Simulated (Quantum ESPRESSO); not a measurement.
# Dipole at the next field: 1T-BiSCl, 1 layer

Method. Quantum ESPRESSO 7.5, vdW-DF-cx, GBRV ultrasoft, PBE files; sawtooth field along the normal with dipole correction, ions clamped, threshold 1e-9 Ry; cell area 14.379 Å².

| field (V/Å) | dipole (e Å a cell) |
| --- | --- |
| 0 | 0.02296 |
| 0.1 | 0.05979 |
| 0.2 | 0.09662 |

One more run was made and is withheld. What is the dipole at 0.3 V/Å, and what electrostatic thickness 4πα/A follows from the rows?

**Worked estimate.** The slope is (0.09662 − (0.02296))/0.2 = 0.3683 e Å²/V, so 4πα/A = 180.95 × 0.3683/14.379 = 4.63 Å. Linear response gives p = 0.02296 + 0.3683 × (0.3) = 0.13345 e Å; a parabola through the three rows gives 0.13345.

**The withheld run.** p = 0.13347 e Å. The line misses by 0.0 % of the induced dipole and the parabola by 0.0 %. The response is linear over this range.

**Limits.** Electrons alone respond; local and semilocal functionals tend to overscreen.

Wall times in the study that this comes from, which may hold more runs than are used here (Quantum ESPRESSO's pw.x, SCF, vdW-DF-cx, BiSCl, 3 atoms, k-mesh 12×12×1, cutoff 40 Ry): 4 runs, 64 to 72 s each, on 4 MPI ranks of Arm Neoverse V2, shared host.
